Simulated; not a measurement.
# free-standing triangular Cr monolayer: which magnetic order is lowest

Wanted: the moments of free-standing triangular Cr monolayer and the energy of each order that was tried.

Program: an electronic-structure code. Level of theory: PBEsol; plane-wave spin-polarised DFT, collinear, PAW, relaxation of atoms; PAW set soft_1. Results are calculated unless marked as measured.

Most raw output is cut from this account.

## 1. The structure

The cell holds 1 atom: 1 Cr. Its edges and angles: a = 2.867 Å, b = 2.867 Å, c = 14.000 Å, α = 90.0°, β = 90.0°, γ = 120.0°. model lattice. Vacuum lies along c.

## 2. Coarse relaxation

The input, input.yaml:

```yaml
crystal:
  lattice:
    - [2.867, 0.0, 0.0]
    - [-1.4335, 2.482895, 0.0]
    - [0.0, 0.0, 14.0]
  atoms:
    - { symbol: Cr, position: [0.0, 0.0, 0.5], spin: 2.5 }
magnetization:
  spin_polarized: true
kpoints:
  mp_grid: { grid: [12, 12, 1] }
hamiltonian:
  xc: pbesol
  pseudopotentials: { kind: paw, paw: { folder: soft_1 }, xc_functional: pbe }
scf:
  occupations: { method: fermi_dirac, width: 0.1 }
  lower_state_search: "off"
relax:
  adjacent_minimum: "off"
  f_tol: 0.05
  max_steps: 40
```

The run is started by

```
$ dft run input.yaml --threads 4 --pin off --max-ram 8192MiB --backend cpu --events-out ev --progress --plain --runs-dir out
```

Elapsed: 0.97 s, on 4 threads of Arm Neoverse V2, shared host; peak memory 0.33 GiB; 3.1 s of CPU time.

The forces vanish from the start, and no atom moves.

## 3. Relaxation

input.yaml, the sections that differ from step 2:

```yaml
crystal:
  lattice:
    - [2.8670001, 0.0, 0.0]
    - [-1.43350005, 2.48289492, 0.0]
    - [0.0, 0.0, 14.0]
  atoms:
    - { symbol: Cr, position: [0.0, 0.0, 0.5], spin: 2.5 }
kpoints:
  mp_grid: { grid: [18, 18, 1] }
relax:
  adjacent_minimum: "off"
  f_tol: 0.01
  max_steps: 60
# magnetization, hamiltonian, scf: as in step 2
```

It took 1.5 s on 4 threads; peak memory 0.37 GiB.

The forces vanish from the start, and no atom moves.

## 4. Order 1, typed as ferro +

The first start has every moment pointing the same way.

Changes to input.yaml since step 3:

```diff
@@ -17,5 +17,6 @@
   lower_state_search: "off"
-relax:
-  adjacent_minimum: "off"
-  f_tol: 0.01
-  max_steps: 60
+checkpoint:
+  write: ground.run
+  compress: false
+  write_wavefunctions: false
+  write_every: 100000
```

The job ended after 1.4 s (4 threads; peak memory 0.35 GiB; 4.7 s of CPU time).

Site moment by atom:

```
atom  site moment (μB)
 Cr1              3.80
```

The run ends ferromagnetic, with moments up to 3.80 μB.

## 5. Order 2, typed as antiferro q=(0,1/2,0) +−

Wavevectors q are in fractions of the reciprocal vectors of the first cell as typed.

Now an order with opposed moments, at the same cutoff and smearing.

This order needs a doubled cell of 2 atoms.

input.yaml, the sections that differ from step 4:

```yaml
crystal:
  lattice:
    - [2.8670001, 0.0, 0.0]
    - [-2.8670001, 4.96578984, 0.0]
    - [0.0, 0.0, 14.0]
  atoms:
    - { symbol: Cr, position: [0.0, 0.0, 0.5], spin: 2.5 }
    - { symbol: Cr, position: [0.0, 0.5, 0.5], spin: -2.5 }
kpoints:
  mp_grid: { grid: [18, 9, 1] }
output:
  write_density: true
  write_potential: true
  elf: true
  volumetric_format: npy
# magnetization, hamiltonian, scf, checkpoint: as in step 4
```

Run time: 3.8 s. Hardware: 4 threads; peak memory 0.74 GiB.

Site moment by atom:

```
atom  site moment (μB)
 Cr1              3.87
 Cr2             -3.87
```

The run ends antiferromagnetic, with moments up to 3.87 μB, 345 meV an atom below the first run in free energy.

## 6. Ranking

Lowest of the starts tried; no proof of the ground state. Ranking, by row:

```
             typed order        final state  order kept  energy over the lowest (meV an atom)  energy (meV a magnetic atom)  largest moment (μB)  net moment (μB a cell)  atoms
antiferro q=(0,1/2,0) +-  antiferromagnetic         yes                                     0                             0                3.872                       0      2
                 ferro +      ferromagnetic         yes                                 344.8                         344.8                  3.8                    4.46      1
```

## 7. Summary of results

```json
{
 "lowest state found": "antiferromagnetic (typed antiferro q=(0,1/2,0) +−)",
 "largest site moment in that state": "3.87 μB",
 "net moment a cell in that state": "0 μB",
 "next state": "ferromagnetic, 345 meV a magnetic atom higher"
}
```

Of the runs that finished, the antiferromagnetic state from the start «antiferro q=(0,1/2,0) +−» lies lowest, with moments up to 3.87 μB, 345 meV a magnetic atom below the next, a ferromagnetic state. The moments on Cr change by no more than 2 % between the orders, so they keep their size. A coupling run on the lowest state with moments reads a negative rotation (-53 meV a cell at q = (0.25, -0.25, 0.00) of its cell, a point of a coarse mesh), so another order, collinear or not, may lie lower; for orders in the ranking the self-consistent energies outweigh this reading.

Caveats: Only free energies at a smearing of 0.1 eV are compared; with states at the Fermi level the differences shift at zero width. Only 2 distinct end states were reached, which is no proof of the ground state: further patterns and wavevectors are not in the ranking. The program's own search for lower states was off in the run that this rests on.

[Logs and program files are shortened in this print: banners, set-up blocks, solver, clock and traceback lines can be left out without a mark of their own.]

[Logs are printed without paths, hosts, clocks, repeated set-up lines and the standing remarks that a program may print on its own settings, such as how far it seeks lower states.]

[Hosts, paths, dates, database ids (printed as entryN), source tags and the programs' standing remarks are cut or masked in the printed files.]

[Where a cell is said to come from a database of computed structures, the database is the Materials Project.]
